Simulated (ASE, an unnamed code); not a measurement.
# Twisted Ti2CO2 MXene bilayer, 21.79° (70 atoms): cost and accuracy of settings, part 2 of 3

One fixed geometry of twisted Ti2CO2 MXene bilayer, 21.79° (70 atoms) is solved on a ladder of settings. A setting counts as converged where the r.m.s. difference of forces stays under 1 % of the r.m.s. force.

unnamed code; Kohn-Sham DFT, PBE+D4, PAW (set soft_2), plane waves.

The cell: 14 C, 28 Ti and 28 O. The main run has no spin polarisation.

So far. Step 3 (Isolated slab (cell lengthened by the program)): Forces differ from the reference by 0.92 meV/Å r.m.s., 0.49 % of their size; the energy by +0.24 meV/atom and the gap by +0.0056 eV. It took 3.9 min and 13 cycles; the reference's time can't be set against it, since the two runs asked for unlike analyses.

### Step 4. Cutoff 350 eV

The basis is cut, and this run measures the price in accuracy. It goes from 420 to 350 eV.

The input, input.yaml:

```yaml
crystal:
  lattice:
    - [8.0166, 0.0, 0.0]
    - [-4.0083, 6.94258, 0.0]
    - [0.0, 0.0, 25.74]
  atoms:
    [... the 70 atom lines of step 2 ...]
kpoints:
  mp_grid: { grid: [2, 2, 1] }
hamiltonian:
  xc: pbe
  dispersion: d4
scf:
  occupations: { method: fermi_dirac, width: 0.025 }
output:
  forces: true
  populations: true
  dos:
    method: { smearing: { sigma: 0.08 } }
    de: 0.1
    projected:
      site_lists:
        C: [C]
        O: [O]
        Ti: [Ti]
        layer_1: [0, 1, 2, 3, 4, 5, 6, 7, 8, 9, 10, 11, 12, 13, 14, 15, 16, 17, 18, 19, 20, 21, 22, 23, 24, 25, 26, 27, 28, 29, 30, 31, 32, 33, 34]
        layer_2: [35, 36, 37, 38, 39, 40, 41, 42, 43, 44, 45, 46, 47, 48, 49, 50, 51, 52, 53, 54, 55, 56, 57, 58, 59, 60, 61, 62, 63, 64, 65, 66, 67, 68, 69]
  eigenvalues: true
basis:
  ecutwfc: "350 eV"
```

Command:

```sh
> dft run input.yaml --threads 4 --pin off --max-ram 8192MiB --backend cpu --events-out ev --progress --plain --runs-dir out
```

Numbers of over 12 decimals in the logs are rounded to 6 here.

The program printed:

```text
Warning: basis.ecutwfc = 350 eV is below the records' recommended 420 eV, and the density's cutoff is lower with it unless basis.ecutrho_ratio is high enough to keep the records' density cutoff: compare with a run at a higher cutoff
[...]
Crystal: 70 atoms, lattice volume = 1432.583 Å³
Basis set: ecut = 350 eV, 21319 PW (Γ), exchange–correlation on 100×100×320 points (8 copies of the dense FFT grid, shifted against one another)
Bands: 350, of which v1, the nominal top of the filled ones, is band 280 counted from 1 (279 counted from 0)
Symmetry: 1 space group operations
[...]
k-points: 4
[...]
SCF iter   1: F=—  HF=-89475.446735 eV  |F-HF|=—  |Δ(HF+E_count)|=         —  Δρ=5.97e-3  dr2=6.15e-1  ethr=1.77e-3  ⟨swp⟩=6.2  Hψ=5664  notcnv=0  defer=131
[...]
SCF iter  12: F=—  HF=-89475.365474 eV  |F-HF|=—  |Δ(HF+E_count)|=   3.27e-7  Δρ=2.58e-6  dr2=1.69e-7  ethr=2.94e-10  ⟨swp⟩=2.0  Hψ=1685  notcnv=0  defer=217
SCF iter  13: F=-89475.365474 eV  HF=-89475.365474 eV  |F-HF|=2.46e-8  |Δ(HF+E_count)|=   6.07e-9  Δρ=1.30e-6  dr2=4.13e-8  ethr=1.79e-11  ⟨swp⟩=13.8  Hψ=6650  notcnv=0
SCF 1 converged in 13 iterations: F = -89475.365474 eV  dr2 = 4.13e-8
[...]
SCF converged after 13 iterations
the last check of whether an eigenvalue changes by more than its tolerance under the output density was not made (no_room)
Free energy (F): -89475.365474 eV
[...]
Internal energy: -89475.363209 eV  (E = F + TS)
E sigma→0 (E₀):  -89475.364342 eV
Entropy (-TS):   -0.002265 eV (-0.032 meV/atom)
Fermi energy:    3.560512 eV
[...]
Σ components = -89475.365474   (vs F -89475.365474, Δ=0.00e0)
--- Forces (eV/Å), atoms counted from 1 ---
  atom   1  C      0.03241235     0.02924335     0.16216714
  atom   2  Ti    -0.22272055     0.18052358    -0.30647995
  atom   3  Ti    -0.27007055    -0.06004834     0.10750349
  atom   4  O      0.21856903    -0.33370152    -0.15982568
[...]
atom  70  O     -0.02635737     0.02814211     0.10384621
  max |Σ_I F_I| component: 6.98e-5 eV/Å
--- Band table (eV) ---
[...]
--- Löwdin populations: 70 sites ---
  site symbol       q [e]
     0      C      4.9080
     1     Ti     10.8693
     2     Ti     10.8606
[...]
69      O      6.6092
  spilling = 0.003415 (of n_electrons = 560.000000)
```

It took 86 s on 4 threads of Arm Neoverse V2, shared host; peak memory 6.6 GiB.

The program notes that the cutoff lies under the one recommended for these potentials.

Forces differ from the reference by 4.7 meV/Å r.m.s., 2.5 % of their size, over a tolerance of 1 %; the energy by +44 meV/atom.

### Step 5. Accuracy high

The program's preset is set to high. The cutoff stays at 420 eV, so this doesn't test the plane-wave basis.

input.yaml, as its differences from that of step 4:

```diff
@@ -16,3 +16,3 @@
   forces: true
-  populations: true
+  populations: intrinsic
   dos:
@@ -28,3 +28,2 @@
   eigenvalues: true
-basis:
-  ecutwfc: "350 eV"
+accuracy: high
```

The program printed:

```text
[...]
Crystal: 70 atoms, lattice volume = 1432.583 Å³
Basis set: ecut = 420 eV, 28053 PW (Γ), exchange–correlation on 128×128×400 points (8 copies of the dense FFT grid, shifted against one another)
Bands: 350, of which v1, the nominal top of the filled ones, is band 280 counted from 1 (279 counted from 0)
Symmetry: 1 space group operations
[...]
k-points: 4
[...]
SCF iter   1: F=—  HF=-89478.580704 eV  |F-HF|=—  |Δ(HF+E_count)|=         —  Δρ=5.55e-3  dr2=6.83e-1  ethr=1.77e-3  ⟨swp⟩=6.2  Hψ=5700  notcnv=0  defer=102
[...]
SCF iter  11: F=—  HF=-89478.460436 eV  |F-HF|=—  |Δ(HF+E_count)|=   6.05e-7  Δρ=3.25e-6  dr2=5.76e-7  ethr=5.07e-10  ⟨swp⟩=2.0  Hψ=1635  notcnv=0  defer=217
SCF iter  12: F=-89478.460436 eV  HF=-89478.460436 eV  |F-HF|=2.96e-8  |Δ(HF+E_count)|=   1.24e-8  Δρ=2.17e-6  dr2=9.49e-8  ethr=1.79e-11  ⟨swp⟩=12.2  Hψ=7607  notcnv=0
SCF 1 converged in 12 iterations: F = -89478.460436 eV  dr2 = 9.49e-8
[...]
SCF converged after 12 iterations
Free energy (F): -89478.460436 eV
[...]
Internal energy: -89478.458168 eV  (E = F + TS)
E sigma→0 (E₀):  -89478.459302 eV
Entropy (-TS):   -0.002268 eV (-0.032 meV/atom)
Fermi energy:    3.564900 eV
[...]
Σ components = -89478.460436   (vs F -89478.460436, Δ=0.00e0)
--- Forces (eV/Å), atoms counted from 1 ---
  atom   1  C      0.03087225     0.02906613     0.16220340
  atom   2  Ti    -0.22422925     0.18187392    -0.31161938
  atom   3  Ti    -0.26952689    -0.06154667     0.11199846
  atom   4  O      0.22028379    -0.33610339    -0.17226712
[...]
atom  70  O     -0.02567109     0.02782225     0.11873668
  max |Σ_I F_I| component: 3.43e-5 eV/Å
--- Band table (eV) ---
[...]
--- intrinsic populations: 70 sites ---
  site symbol       q [e]
     0      C      4.9487
     1     Ti     10.8866
     2     Ti     10.8783
[...]
69      O      6.6394
  spilling = -0.000000 (of n_electrons = 560.000000)
```

It took 2 min on 4 threads; peak memory 6 GiB; 7.9 min of CPU time.

Forces differ from the reference by 0.02 meV/Å r.m.s., 0.011 % of their size, well within a tolerance of 1 %.

### Step 6. Γ point alone

Γ alone is the cheapest sampling; it is sound only if the cell is large enough.

input.yaml, as its differences from that of step 5:

```diff
@@ -8,3 +8,3 @@
 kpoints:
-  mp_grid: { grid: [2, 2, 1] }
+  mp_grid: { grid: [1, 1, 1] }
 hamiltonian:
@@ -16,3 +16,3 @@
   forces: true
-  populations: intrinsic
+  populations: true
   dos:
@@ -28,2 +28 @@
   eigenvalues: true
-accuracy: high
```

The program printed:

```text
[...]
Crystal: 70 atoms, lattice volume = 1432.583 Å³
Basis set: ecut = 420 eV, 28053 PW (Γ), exchange–correlation on 108×108×360 points (8 copies of the dense FFT grid, shifted against one another)
Bands: 350, of which v1, the nominal top of the filled ones, is band 280 counted from 1 (279 counted from 0)
Symmetry: 1 space group operations
[...]
k-points: 1
[...]
SCF iter   1: F=—  HF=-89477.524253 eV  |F-HF|=—  |Δ(HF+E_count)|=         —  Δρ=8.50e-3  dr2=1.52e0  ethr=1.77e-3  ⟨swp⟩=7.0  Hψ=1430  notcnv=0  defer=24
[...]
SCF iter  13: F=-89477.239233 eV  HF=-89477.239233 eV  |F-HF|=2.44e-8  |Δ(HF+E_count)|=   5.99e-8  Δρ=1.41e-6  dr2=5.17e-8  ethr=1.79e-11  ⟨swp⟩=14.0  Hψ=1541  notcnv=0
SCF 1 converged in 13 iterations: F = -89477.239233 eV  dr2 = 5.17e-8
[...]
SCF converged after 13 iterations
Free energy (F): -89477.239233 eV
[...]
Internal energy: -89477.239142 eV  (E = F + TS)
E sigma→0 (E₀):  -89477.239187 eV
Entropy (-TS):   -0.000091 eV (-0.001 meV/atom)
Fermi energy:    3.660653 eV
[...]
--- Forces (eV/Å), atoms counted from 1 ---
  atom   1  C     -0.04609191     0.00090429     0.17857513
  atom   2  Ti    -0.08937006     0.10532952    -0.59321161
  atom   3  Ti    -0.20009391    -0.02908829     0.34711854
  atom   4  O      0.14951054    -0.35733585     0.07639684
  atom   5  O     -0.06998107     0.13266783    -0.12991814
  atom   6  C     -0.20054198     0.01831605    -0.28177585
  atom   7  Ti     0.36312494    -0.03942268    -0.33065545
  atom   8  Ti    -0.04589525    -0.26949035     0.63995899
  atom   9  O      0.13447289     0.19629503     0.13280575
  atom  10  O      0.07689143    -0.02960465    -0.15457360
  atom  11  C     -0.13746222    -0.29753127     0.25965061
  atom  12  Ti     0.22857949    -0.10337688    -0.57149974
  atom  13  Ti     0.17426463     0.25751498     0.53852087
  atom  14  O     -0.11267395    -0.05868416    -0.06491278
[...]
atom  69  O     -0.13295742     0.19888675     0.17707114
  atom  70  O     -0.06273338     0.05078736    -0.10778206
  max |Σ_I F_I| component: 1.69e-4 eV/Å
--- Band table (eV) ---
[...]
--- Löwdin populations: 70 sites ---
  site symbol       q [e]
     0      C      4.9112
     1     Ti     10.8635
     2     Ti     10.8519
[...]
69      O      6.6110
  spilling = 0.003567 (of n_electrons = 560.000000)
```

Elapsed: 25 s, on 4 threads; peak memory 1.7 GiB.

Forces differ from the reference by 140 meV/Å r.m.s., 75 % of their size, far over a tolerance of 1 %; the energy by +17 meV/atom and the gap by +0.25 eV. The setting is coarser than the default on purpose.

### Step 7. All settings compared

Differences are against the plane-wave reference (Kohn-Sham DFT, PBE+D4, PAW (set soft_2), plane waves), whose r.m.s. force component is 0.187 eV/Å. Energies are set beside the reference only for runs with its functional, potentials and electron count. Times are for 4 threads of Arm Neoverse V2, shared host. The reference's time includes ELF and grids, which some other runs skip.

| run | Δ force, r.m.s. (meV/Å) | share of r.m.s. force (%) | Δ energy (meV/atom) | Δ gap (eV) | cycles | time | host memory (GiB) |
| --- | --- | --- | --- | --- | --- | --- | --- |
| reference | - | - | - | - | 13 | 1.9 min | 5.2 |
| isolated slab (cell lengthened by the program) | 0.919 | 0.491 | 0.239 | 0.0056 | 13 | 3.9 min | 6.0 |
| cutoff 350 eV | 4.65 | 2.49 | 44.2 | 1.0e-4 | 13 | 86 s | 6.6 |
| accuracy high | 0.02 | 0.0109 | 0 | -1.0e-4 | 12 | 2 min | 6.0 |
| Γ point alone | 140 | 75.0 | 17.4 | 0.248 | 13 | 25 s | 1.7 |

### Step 8. The reference in detail

The comparisons rest on this run, so its electronic structure is set out here.

Length of the force by element:

| element | coordination | atoms | mean length of the force (eV/Å) | spread | least | most |
| --- | --- | --- | --- | --- | --- | --- |
| C | all | 14 | 0.301 | 0.115 | 0.106 | 0.547 |
| O | all | 28 | 0.271 | 0.105 | 0.0881 | 0.555 |
| Ti | all | 28 | 0.335 | 0.119 | 0.0556 | 0.609 |

Löwdin charges by element (they lack the spilled electrons, 0.028 e an atom on average):

| element | coordination | atoms | mean charge (e) | spread | least | most |
| --- | --- | --- | --- | --- | --- | --- |
| C | all | 14 | -0.907 | 0.0022 | -0.909 | -0.902 |
| O | all | 28 | -0.608 | 0.0048 | -0.618 | -0.597 |
| Ti | all | 28 | 1.13 | 0.0046 | 1.12 | 1.14 |

By region:

| region | atoms | mean length of the force (eV/Å) |
| --- | --- | --- |
| layer 1 | 35 | 0.324 |
| layer 2 | 35 | 0.28 |

States in the cell by windows of 1 eV, zero at the Fermi level; the larger projections on atomic orbitals stand beside the total:

| from (eV) | to (eV) | total | layer 1 | layer 2 | Ti d | O p | C p | C s |
| --- | --- | --- | --- | --- | --- | --- | --- | --- |
| -14 | -12 | 0.0 | 0.0 | 0.0 | 0.0 | 0.0 | 0.0 | 0.0 |
| -12 | -11 | 2.3 | 1.1 | 1.2 | 0.1 | 0.1 | 0.0 | 1.3 |
| -11 | -10 | 16.8 | 8.4 | 8.3 | 2.5 | 0.3 | 0.3 | 10.0 |
| -10 | -9 | 8.9 | 4.4 | 4.4 | 2.0 | 0.1 | 0.0 | 6.3 |
| -9 | -7 | 0.0 | 0.0 | 0.0 | 0.0 | 0.0 | 0.0 | 0.0 |
| -7 | -6 | 4.4 | 2.3 | 2.1 | 1.1 | 2.0 | 0.7 | 0.0 |
| -6 | -5 | 64.6 | 32.2 | 32.0 | 15.9 | 39.5 | 5.0 | 0.4 |
| -5 | -4 | 96.0 | 47.7 | 47.7 | 20.0 | 64.1 | 7.6 | 0.9 |
| -4 | -3 | 22.8 | 11.1 | 11.5 | 6.8 | 9.4 | 5.7 | 0.1 |
| -3 | -2 | 33.6 | 16.6 | 16.7 | 9.5 | 9.2 | 13.5 | 0.2 |
| -2 | -1 | 28.2 | 14.0 | 13.9 | 7.7 | 7.3 | 12.3 | 0.0 |
| -1 | 0 | 2.2 | 1.1 | 1.1 | 0.3 | 0.7 | 1.1 | 0.0 |
| 0 | 1 | 29.0 | 14.4 | 14.3 | 23.2 | 4.2 | 1.0 | 0.2 |
| 1 | 2 | 62.5 | 31.1 | 30.9 | 55.2 | 3.9 | 2.2 | 0.1 |

Between -26 and -14 eV lie 56 more states.

The stored curve holds about 336 of the 560 electrons; the rest, give or take the few that broadening carries across the Fermi level, lie in deeper levels below its range.

The levels nearest the highest filled one (over half full), pooled over k-points and spins:

| level less the highest filled one (eV) | occupation |
| --- | --- |
| -1.00 | 2 |
| -0.990 | 2 |
| -0.0401 | 2.00 |
| -0.0222 | 2.00 |
| -0.0122 | 1.99 |
| 0 | 1.99 |
| 0.263 | 0.009 |
| 0.268 | 0.007 |
| 0.280 | 0.004 |
| 0.298 | 0.002 |
| 0.299 | 0.002 |
| 0.301 | 0.002 |

Planar average of the electrostatic potential energy along the normal, with the Fermi level as zero, after a running mean with a triangular window 4 Å wide at its base:

| height (Å) | potential energy (eV) |
| --- | --- |
| 0.0 | 5.64 |
| 0.7 | 5.64 |
| 1.4 | 5.63 |
| 2.1 | 5.63 |
| 2.9 | 5.63 |
| 3.7 | 5.61 |
| 4.4 | 5.52 |
| 5.1 | 4.61 |
| 5.9 | 1.86 |
| 6.6 | -2.62 |
| 7.3 | -6.95 |
| 8.0 | -9.06 |
| 8.7 | -9.17 |
| 9.4 | -9.10 |
| 10.3 | -9.17 |
| 11.0 | -7.53 |
| 11.7 | -3.60 |
| 12.4 | 0.16 |
| 13.2 | 0.58 |
| 13.9 | -2.67 |
| 14.6 | -6.89 |
| 15.3 | -9.07 |
| 16.2 | -9.19 |
| 16.9 | -9.16 |
| 17.6 | -9.18 |
| 18.3 | -7.53 |
| 19.0 | -3.52 |
| 19.7 | 1.14 |
| 20.4 | 4.27 |
| 21.2 | 5.49 |
| 21.9 | 5.65 |
| 22.7 | 5.66 |
| 23.5 | 5.65 |
| 24.2 | 5.65 |
| 24.9 | 5.65 |
| 25.6 | 5.64 |

Electrostatic potential energy in the ca plane at fractional y = 0.051, with atoms of Ti and O and C within 0.2 Å of it. With pseudopotentials it is smooth inside the atoms' cores, unlike the true potential.

Ten even steps from '0' (-33 eV) to '9' (9 eV), each cell a mean:
```
99999999999999999988777535888899999997468888
99999999999999999987667888877789999982006888
99999999999999999877667888644578999971006889
99999999999999999867667887522478999995137888
99999999999999999877788887522478999998776678
99999999999999999988888877654678999998742247
99999999999999999988888656777889999998720026
99999999999999999987777646888899999998730026
99999999999999999987667777877889999999853357
99999999999999999887778888644678999999877778
99999999999999999524788887300268999999888888
99999999999999998101788886100048999999888888
99999999999999998202788886200158999999875567
99999999999999999756677887522478999998741137
99999999999999999874224788766667999998620016
99999999999999999851001688887201699998730026
99999999999999999740000588987000499999853357
99999999999999999851001688887301799999877777
99999999999999999874225788888767999999988873
99999999999999999987777756888889999999988871
99999999999999999998887302788899999999988873
99999999999999999998887201688899999999988887
```
Columns run along c (16.0 Å, from fractional 0.02 to 0.64 of the cell; values clipped at the 3rd and 97th percentile), rows up along a (8.0 Å). Atoms in or near the plane, at fractional coordinates: Ti at (0.31, 0.24), O at (0.44, 0.24), C at (0.64, 0.09), O at (0.56, 0.90).

ELF in the ca plane at fractional y = 0.051, with atoms of Ti and O and C within 0.2 Å of it. It is the smooth field of the valence electrons, not physical close to the nuclei.

Ten even steps from '0' (0.00) to '9' (0.83), each cell a mean:
```
00000000000000000269898521332002799962256436
00000000000124421126885112454103898884122146
00000000001368741112431222354103997785111146
00000000001479973102321453233102899973123236
00000000001479984125642453111001577531135422
00000000000257763258984221000000122245325531
00000000000013321279997311111000000377623531
00000000000000000159998522453100111377512311
00000000000012210137996212564100354233212210
00000000001357752115652222243101478621146522
00000000002589996112313665211001578742378732
00000000012699898311215657300000366521489852
00000000002699997312214767200000122112268862
00000000001479973112321453233100000256435642
00000000000134335421221025898400001477622321
00000000000000165562121169899710111377512210
00000000000000272262111278569820121134236641
00000000000000156662231269899710011101489984
00000000000000024534674236998400000114896797
00000000000001100258998412453100000026982499
00000000000001111489789621000000011114896797
00000000000000001598679731100000356522689862
```
Columns run along c (16.0 Å, from fractional 0.07 to 0.69 of the cell), rows up along a (8.0 Å). Atoms in or near the plane, at fractional coordinates: Ti at (0.31, 0.24), O at (0.44, 0.24), C at (0.64, 0.09), Ti at (0.69, 0.90), O at (0.56, 0.90).

Mean Löwdin charges: C -0.91, O -0.61, Ti +1.13 e (they miss 0.35 % of the electrons, so they add up to more than the cell's charge). Just under the Fermi level the largest share is C p (53 % of the projected weight), just over it Ti d (70 % of the projected weight). The potential stands 5.66 eV above the Fermi level over the upper face and 5.63 eV under the lower one, a reading of the work function, with no dipole correction. The Fermi level falls in a spacing of 0.26 eV between levels, so it is uncertain by that much.

[end of part 2 of 3]

[Logs are printed without paths, hosts, clocks, repeated set-up lines and the standing remarks that a program may print on its own settings, such as how far it seeks lower states.]

[Hosts, paths, dates, database ids (printed as entryN), source tags and the programs' standing remarks are cut or masked in the printed files.]
